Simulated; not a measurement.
# Nb (Im-3m): electron–phonon coupling and resistivity, part 2 of 4

Question: is the lattice of Nb (Im-3m) stable, and if so, what are its coupling constant and resistivity?

DFT PBE, scalar-relativistic, plane waves, PAW; PAW set soft_1.

So far. Step 2 (Relaxation): The largest force is now zero by symmetry and the largest stress component 0.0037 GPa, small enough for phonons. The relaxed cell has a = 3.309 Å (conventional setting).

**3. Electron–phonon run: q 2×2×2, k 6×6×6, scattering 12×12×12**

A first run on coarse meshes.

The input, input.yaml:

```yaml
crystal:
  lattice:
    - [-1.6544982031, 1.6544982031, 1.6544982031]
    - [1.6544982031, -1.6544982031, 1.6544982031]
    - [1.6544982031, 1.6544982031, -1.6544982031]
  atoms:
    - { symbol: Nb, position: [0.0, 0.0, 0.0] }
kpoints:
  mp_grid: { grid: [6, 6, 6] }
hamiltonian:
  xc: pbe
  pseudopotentials: { kind: paw, paw: { folder: soft_1 } }
scf:
  occupations: { method: methfessel_paxton, width: 0.2 }
output:
  eigenvalues: true
phonons:
  method: dfpt
  qmesh: [2, 2, 2]
  temperatures: { t_max: 1000, t_step: 50 }
  qpath:
    path:
      - [[0.0, 0.0, 0.0], [0.5, -0.5, 0.5], [0.0, 0.0, 0.5], [0.0, 0.0, 0.0], [0.25, 0.25, 0.25], [0.5, -0.5, 0.5]]
      - [[0.25, 0.25, 0.25], [0.0, 0.0, 0.5]]
    npoints: 10
  electrical_resistivity:
    mesh: [12, 12, 12]
    temperatures: [20.0, 50.0, 80.0, 100.0, 150.0, 200.0, 273.0, 300.0, 400.0, 500.0, 600.0, 800.0]
  superconductivity: { mesh: [12, 12, 12], eliashberg_equations: false }
  electron_occupations: "off"
```

Run with:

```sh
> dft run input.yaml --threads 8 --pin off --max-ram 20480MiB --backend cpu --events-out ev --progress --plain --runs-dir out
```

Numbers of over 12 decimals in the logs are rounded to 6 here.

The log of the run:

```text
[...]
Crystal: 1 atoms, lattice volume = 18.116 Å³
Basis set: ecut = 420 eV, 369 PW (Γ), exchange–correlation on 40×40×40 points (8 copies of the dense FFT grid, shifted against one another)
Bands: 11, of which v1, the nominal top of the filled ones, is band 7 counted from 1 (6 counted from 0)
Symmetry: 48 space group operations
k-points: 16 of 216
[...]
SCF iter   1: F=—  HF=-4552.701169 eV  |F-HF|=—  |Δ(HF+E_count)|=         —  Δρ=7.48e-2  dr2=1.12e0  ethr=3.10e-3  ⟨swp⟩=4.8  Hψ=915  notcnv=0
[...]
SCF iter   8: F=-4552.300754 eV  HF=-4552.300754 eV  |F-HF|=9.09e-13  |Δ(HF+E_count)|=  1.55e-11  S|Δr|=    0.00e0  Δρ=1.92e-7  dr2=1.21e-12  ethr=1.00e-12  ⟨swp⟩=5.7  Hψ=641  notcnv=0
SCF 1 converged in 8 iterations: F = -4552.300754 eV  dr2 = 1.21e-12
[...]
NSCF: frozen V_eff on 16 k-points
[...]
DFPT response loops at q = (0, 0, 0) (fractional): preconditioner auto → Kerker (q_TF=auto, 2.581 Å⁻¹) (partly filled bands, converged f_vac=0.000); β = 1.00, the filter's whole step (`scf.mixing.beta` (0.50) is not read by the response loops under this deck's `scf.mixing.preconditioner`; to damp them name `kerker` or `kerker_dos`, under which they read `scf.mixing.beta`, and type it under 1.00, their step now; both keys bind the ground state too); Broyden in place of MSR1
[...]
SCF iter   1: F=—  HF=-4552.701169 eV  |F-HF|=—  |Δ(HF+E_count)|=         —  Δρ=7.48e-2  dr2=1.12e0  ethr=3.10e-3  ⟨swp⟩=4.8  Hψ=915  notcnv=0
[...]
SCF iter   8: F=-4552.300754 eV  HF=-4552.300754 eV  |F-HF|=2.73e-12  |Δ(HF+E_count)|=  1.55e-11  S|Δr|=    0.00e0  Δρ=1.87e-7  dr2=1.12e-12  ethr=1.00e-12  ⟨swp⟩=2.1  Hψ=344  notcnv=0
SCF 2 converged in 8 iterations: F = -4552.300754 eV  dr2 = 1.12e-12
[...]
SCF converged after 8 iterations
Stability not checked: this state was not tested for a lower state beside it, because cold or Methfessel-Paxton smearing, or corrected tetrahedra, fill the levels in a way that the test cannot read (fill_not_monotonic; see scf.lower_state_search)
Free energy (F): -4552.300754 eV
[...]
Internal energy: -4552.311429 eV  (E = F + TS)
E sigma→0 (E₀):  -4552.303423 eV
Entropy (-TS):   0.010676 eV (10.676 meV/atom)
Fermi energy:    17.785496 eV
[...]
--- Band table (eV; the first three rows and the last of 16) ---
  k-point 0: bands = [... 3 lower, -11.8988, 11.7814, 18.0958, 18.0958, 18.0958, 20.9834, 20.9834, 31.7973]
  k-point 1: bands = [... 3 lower, -11.9018, 12.8196, 17.4864, 17.8299, 19.1628, 20.4033, 21.0191, 32.3791]
  k-point 2: bands = [... 3 lower, -11.9082, 14.1444, 16.4953, 18.1064, 20.7974, 21.3509, 21.9321, 30.7328]
  k-point 15: bands = [... 3 lower, -12.8169, 14.0065, 14.0065, 23.3138, 23.3138, 23.3138, 26.7107, 26.7107]
--- Phonons (Γ-DFPT): 1 representative perturbation + reference (Σ response iterations 4) ---
  ASR residual: 5.421e-5 → 0.000e0 eV/Å²; symmetrization residual: 1.516e-13 eV/Å²
  ASR residual per site (eV/Å²): 5.42e-5
  Γ frequencies (cm⁻¹): 0.00 0.00 0.00
--- Phonons (arbitrary-q DFPT): 3 irreducible q on the 2×2×2 mesh ---
  q = [0.0000, 0.0000, 0.0000] (star 1, of the zone-centre solve; hermiticity 1.56e-9, symmetrization 2.80e-9): 0.00 0.00 0.00
  q = [0.0000, 0.0000, -0.5000] (star 6, 2 solved perturbations in 114 linear systems a pass and spin channel, the states on 68 of 216 k-point pairs; hermiticity 2.36e-8, symmetrization 1.18e-8): 148.74 161.00 162.22
  q = [-0.5000, -0.5000, -0.5000] (star 1, 1 solved perturbation on 30 of 216 k-point pairs; hermiticity 4.97e-11, symmetrization 2.49e-11): 268.51 268.51 268.51
  sum rule: each row above includes the acoustic sum rule's correction from the zone centre's row sums; it moved no ω² by more than (0.40 cm⁻¹)²
  mesh force constants: q→R imaginary residual 0.00e0; ASR residual 5.421e-5 → 0.000e0 eV/Å²; symmetrization residual 3.997e-15 eV/Å²
  interpolated dispersion: 62 rows × 3 modes
  density of states and harmonic sums: on the 26×26×26 q-mesh, interpolated from the force constants of a 2×2×2 supercell (no non-analytic term)
  largest difference from the sums on the solved wave vectors: F 6.79e-2 eV, S 1.00e-4 and C_V 3.23e-5 eV/K
  zero-point energy: 0.029985 eV/cell   skipped modes (ω ≤ 0): 3   left out of the sums: 5.69e-5 of the cell's modes: C_V's classical limit lies that fraction below 3 k_B per atom; for a crystal, a wire or a layer, F and S can be off by more, and a phonons.interpolated_qmesh denser along its periods is the remedy for the sampling
--- Electrical resistivity: potentials and phonons of a 2×2×2 supercell ---
  scattering by harmonic phonons alone, with no dipole-dipole term; scattering by other electrons, impurities, surfaces and spin disorder is left out, and so is spin–orbit coupling
  the resistivity is that of a variational response, whose dependence on the energy is improved iteratively
  at the Fermi level of each mesh (of a tensor a third of its trace):
           mesh   spin    states/(eV spin)  plasma energy (eV)         λ      λ_tr    ħω_log (meV)
       12×12×12                     0.7701              9.0145    0.9358    0.8678          18.033
          6×6×6                     0.7467              9.5450    0.8539    0.7954          18.225
          3×3×3                    36.0639              7.5823    1.0195   43.4009          17.092
  resistivity on the deck's mesh, µΩ·cm:
     T (K)       trace/3  mesh converged            xx            yy            zz    lowest order   relaxation time
     20.00     4.1648e-3              no     4.1648e-3     4.1648e-3     4.1648e-3       8.9723e-3         5.9214e-3
     50.00     3.6831e-1              no     3.6831e-1     3.6831e-1     3.6831e-1       5.3831e-1         3.9091e-1
     80.00      1.5499e0              no      1.5499e0      1.5499e0      1.5499e0        1.8291e0          1.6292e0
    100.00      2.5241e0              no      2.5241e0      2.5241e0      2.5241e0        2.8104e0          2.6544e0
    150.00      4.9739e0              no      4.9739e0      4.9739e0      4.9739e0        5.2664e0          5.2324e0
    200.00      7.2996e0              no      7.2996e0      7.2996e0      7.2996e0        7.6466e0          7.6773e0
    273.00      1.0561e1              no      1.0561e1      1.0561e1      1.0561e1        1.1048e1          1.1102e1
    300.00      1.1748e1              no      1.1748e1      1.1748e1      1.1748e1        1.2298e1          1.2348e1
    400.00      1.6098e1              no      1.6098e1      1.6098e1      1.6098e1        1.6920e1          1.6910e1
    500.00      2.0391e1              no      2.0391e1      2.0391e1      2.0391e1        2.1537e1          2.1409e1
    600.00      2.4613e1              no      2.4613e1      2.4613e1      2.4613e1        2.6137e1          2.5831e1
    800.00      3.2801e1              no      3.2801e1      3.2801e1      3.2801e1        3.5250e1          3.4398e1
  mean free path at 20 K (of a tensor a third of its trace): 15304 nm by what each carries, 9485 by the Fermi surface alone
  Hall coefficient in a weak field at 20 K (a third of the trace): 5.910e-11 m³/C (as a tensor it moves by 12.1 % between the two finest meshes); by each state's relaxation time: 5.031e-11 m³/C; by a constant relaxation time: 7.345e-11 m³/C
[...]
the resistivity times a path that all electrons share, by the Fermi surface of the deck's mesh alone (a third of the trace): 3.950e-16 Ω·m²
  not converged in the mesh (λ; λ_tr; the resistivity at 20 K by 38.89 %; the resistivity at 50 K by 15.78 %; the resistivity at 80 K by 16.53 %; the resistivity at 100 K by 16.84 %; the resistivity at 150 K by 17.11 %; the resistivity at 200 K by 17.17 %; the resistivity at 273 K by 17.36 %; the resistivity at 300 K by 17.45 %; the resistivity at 400 K by 17.78 %; the resistivity at 500 K by 17.91 %; the resistivity [...]
  vibrations of 8 cells: unjudged by the run; compare a larger repeat
  the changes of the potential over all sites missed a rigid shift's by 0.00 % (the site terms' by 0.10 %)
  between the force constants' wavevectors the phonons are obtained by Fourier interpolation alone: phonons.electron_occupations is off
--- Superconductivity: potentials and phonons of a 2×2×2 supercell ---
  pairing by harmonic phonons, in the closed forms alone; spin fluctuations are left out, and so is spin–orbit coupling
           mesh         λ    ħω_log (meV)  μ* declared at (meV)
       12×12×12    0.9358          18.033               19.361
          6×6×6    0.8539          18.225               19.364
          3×3×3    1.0195          17.092               17.542
  λ by the species' shares of the modes' patterns: Nb 0.9358
  transition temperature on the deck's mesh (K), isotropic and anisotropic, restricted to the Fermi surface (FSR) and over the full bandwidth (FBW), and the last with the density of states resolved in a narrower window:
        μ*   McMillan   Allen–Dynes      iso. FSR      iso. FBW    aniso. FSR    aniso. FBW  narrow window
      0.08     14.496        15.323             -             -             -             -              -
      0.10     13.102        13.786             -             -             -             -              -
      0.12     11.741        12.305             -             -             -             -              -
      0.13     11.076        11.586             -             -             -             -              -
      0.14     10.421        10.882             -             -             -             -              -
      0.16      9.147         9.523             -             -             -             -              -
      0.20      6.772         7.013             -             -             -             -              -
  not judged without the Eliashberg equations: between neighbouring meshes, the two finest first, λ moves by 8.75 % and 19.40 %
  vibrations of 8 cells: unjudged by the run; compare a larger repeat
[...]
```

Elapsed: 11 s, on 8 threads of Arm Neoverse V1, shared host; peak memory 0.48 GiB; 70 s of CPU time.

This step gave:

| Property | Result |
| --- | --- |
| zero point energy | 0.02999 eV/cell |
| share of imaginary modes in the plain interpolation between solved wavevectors | 0 |
| highest frequency, solved or plainly interpolated | 268.5 cm⁻¹ |
| Debye temperature (second moment) | 309 K |
| resistivity at 300 K | 11.75 μΩ cm |
| coupling constant λ | 0.9358 |
| density of states at the Fermi level | 0.7701 states/eV a spin and cell |
| log mean phonon energy ħω_log | 18.03 meV |
| transport coupling constant λ_tr | 0.8678, 0.8678, 0.8678 (xx, yy, zz) |
| Drude plasma energy | 9.015, 9.015, 9.015 eV (xx, yy, zz) |
| resistivity times mean free path | 3.95, 3.95, 3.95 × 10⁻¹⁶ Ω m² (xx, yy, zz) |
| second-moment phonon energy ħω₂ | 19.36 meV |
| coupling λ by branch | 0.436, 0.257, 0.243 (branches by rank of frequency) |

Eliashberg function α²F against phonon energy; read off at these points:

```tsv
phonon energy (meV)	α²F	α²F tr
2	1.2e-4	1.9e-5
4	0.00243	5.9e-4
6	0.0163	0.00506
8	0.0327	0.0150
10	0.0643	0.0371
12	0.112	0.0763
14	0.201	0.158
16	0.380	0.335
18	1.33	1.28
20	0.916	0.864
22	0.500	0.504
24	0.358	0.377
26	0.270	0.305
28	0.195	0.232
30	0.117	0.134
32	0.0466	0.0459
```

Resistivity, by row:

```tsv
T (K)	ρ_xx (μΩ cm)	ρ_yy	ρ_zz	ρ by Ziman's lowest order, mean	ρ by relaxation times, mean	within 2 % of the coarser mesh
20	0.004165	0.004165	0.004165	0.008972	0.005921	no
50	0.3683	0.3683	0.3683	0.5383	0.3909	no
80	1.55	1.55	1.55	1.829	1.629	no
100	2.524	2.524	2.524	2.81	2.654	no
150	4.974	4.974	4.974	5.266	5.232	no
200	7.3	7.3	7.3	7.647	7.677	no
273	10.56	10.56	10.56	11.05	11.1	no
300	11.75	11.75	11.75	12.3	12.35	no
400	16.1	16.1	16.1	16.92	16.91	no
500	20.39	20.39	20.39	21.54	21.41	no
600	24.61	24.61	24.61	26.14	25.83	no
800	32.8	32.8	32.8	35.25	34.4	no
```

Some states were left unconverged by the eigensolver. By its own test the run is not converged in the mesh. λ = 0.936 and 11.8 μΩ cm at 300 K. The run's own test puts 17 % between its two finest meshes on the component of the resistivity at 300 K that moves most, so it is not converged. By the run's own test λ moves by 9 % between its two finest scattering meshes.

**4. Coupling and resistivity: q 3×3×3, k 9×9×9, scattering 16×16×16**

The next rung changes the q mesh, which sets the reach of the force constants and couplings; the k mesh of the density and its response; the scattering mesh, which samples the Fermi surface; the phonon self-energy between the q points, now taken in.

input.yaml, the sections that differ from step 3:

```yaml
kpoints:
  mp_grid: { grid: [9, 9, 9] }
phonons:
  method: dfpt
  qmesh: [3, 3, 3]
  temperatures: { t_max: 1000, t_step: 50 }
  qpath:
    path:
      - [[0.0, 0.0, 0.0], [0.5, -0.5, 0.5], [0.0, 0.0, 0.5], [0.0, 0.0, 0.0], [0.25, 0.25, 0.25], [0.5, -0.5, 0.5]]
      - [[0.25, 0.25, 0.25], [0.0, 0.0, 0.5]]
    npoints: 10
  electrical_resistivity:
    mesh: [16, 16, 16]
    temperatures: [20.0, 50.0, 80.0, 100.0, 150.0, 200.0, 273.0, 300.0, 400.0, 500.0, 600.0, 800.0]
  superconductivity: { mesh: [16, 16, 16] }
# crystal, hamiltonian, scf, output: as in step 3
```

The log of the run:

```text
[...]
Crystal: 1 atoms, lattice volume = 18.116 Å³
Basis set: ecut = 420 eV, 369 PW (Γ), exchange–correlation on 40×40×40 points (8 copies of the dense FFT grid, shifted against one another)
Bands: 11, of which v1, the nominal top of the filled ones, is band 7 counted from 1 (6 counted from 0)
Symmetry: 48 space group operations
k-points: 35 of 729
[...]
gaps at the Fermi level over the full bandwidth under μ* = 0.1, 4.412 K: 2.709 to 3.921 meV
[...]
not converged in the mesh (λ, the transition temperature): between neighbouring meshes, the two finest first, λ moves by 14.83 % and 35.52 % and the anisotropic transition temperature over the full bandwidth at μ* = 0.13 by 23.04 % and 39.13 %; converged means that the two finest part by at most 2.00 % and 5.00 %
  vibrations of 27 cells: unjudged by the run; compare a larger repeat
[...]
[key lines of the parts left out:]
SCF converged after 8 iterations
Free energy (F): -4552.325510 eV
Fermi energy:    17.674019 eV
```

It took 41 s on 8 threads; peak memory 1.6 GiB.

Numbers from this step:

```
zero point energy                                 : 0.02749 eV/cell
highest frequency, solved or plainly interpolated : 207.4 cm⁻¹
Debye temperature (second moment)                 : 281 K
resistivity at 300 K                              : 18.83 μΩ cm
coupling constant λ                               : 1.462
density of states at the Fermi level              : 0.749 states/eV a spin and cell
log mean phonon energy ħω_log                     : 11.85 meV
transport coupling constant λ_tr                  : 1.349, 1.349, 1.349 (xx, yy, zz)
Drude plasma energy                               : 9.063, 9.063, 9.063 eV (xx, yy, zz)
resistivity times mean free path                  : 3.986, 3.986, 3.986 × 10⁻¹⁶ Ω m² (xx, yy, zz)
second-moment phonon energy ħω₂                   : 15.24 meV
coupling λ by branch                              : 0.737, 0.409, 0.316 (branches by rank of frequency)
```

Eliashberg function α²F against phonon energy; read off at these points:

```tsv
phonon energy (meV)	α²F	α²F tr
0.50	0	0
1.00	6.5e-4	1.3e-4
1.50	0.00336	5.9e-4
2.00	0.0136	0.00333
2.50	0.0339	0.0124
3.00	0.104	0.0574
3.50	0.119	0.0704
4.00	0.127	0.0811
4.50	0.132	0.0890
5.00	0.139	0.0988
5.50	0.151	0.113
6.00	0.164	0.129
6.50	0.174	0.142
7.00	0.189	0.161
7.50	0.207	0.183
8.00	0.216	0.194
8.50	0.221	0.201
9.00	0.231	0.212
9.50	0.244	0.227
10.00	0.253	0.235
10.50	0.258	0.239
11.00	0.263	0.240
11.50	0.275	0.249
12.00	0.293	0.264
12.50	0.311	0.281
13.00	0.332	0.300
13.50	0.396	0.381
14.00	0.483	0.489
14.50	0.598	0.630
15.00	0.782	0.860
15.50	0.910	0.997
16.00	1.10	1.22
16.50	1.22	1.27
16.72	1.52	1.50
17.00	0.894	0.872
17.50	0.639	0.674
18.00	0.633	0.673
18.50	0.584	0.629
19.00	0.501	0.511
19.50	0.440	0.426
20.00	0.435	0.408
20.50	0.457	0.428
21.00	0.484	0.466
21.50	0.585	0.581
22.00	0.824	0.776
22.50	1.04	0.929
23.00	1.16	1.04
23.24	1.17	1.15
23.50	0.855	0.845
24.00	0.418	0.420
24.50	0.128	0.129
25.00	0.104	0.102
25.50	0.106	0.0988
26.00	0.0996	0.0876
26.50	0.0289	0.0284
```

The run reports squared frequencies that differ by up to 32 % between the solve mesh and the fine mesh. Some states were left unconverged by the eigensolver. By its own test the run is not converged in the mesh. λ = 1.46 and 18.8 μΩ cm at 300 K, against 0.936 and 11.8 in the run with q 2×2×2, k 6×6×6, scattering 12×12×12 (+56.2 % and +60.3 %). N(E_F) moves by -2.7 % and the coupling-weighted phonon energy by -21.3 %; λ goes as N/ω², which would give +56.9 % if the matrix elements stayed. By the run's own test λ moves by 15 % between its two finest scattering meshes.

(Continued in part 3 of 4.)

[Logs are printed without paths, hosts, clocks, repeated set-up lines and the standing remarks that a program may print on its own settings, such as how far it seeks lower states.]

[Hosts, paths, dates, database ids (printed as entryN), source tags and the programs' standing remarks are cut or masked in the printed files.]
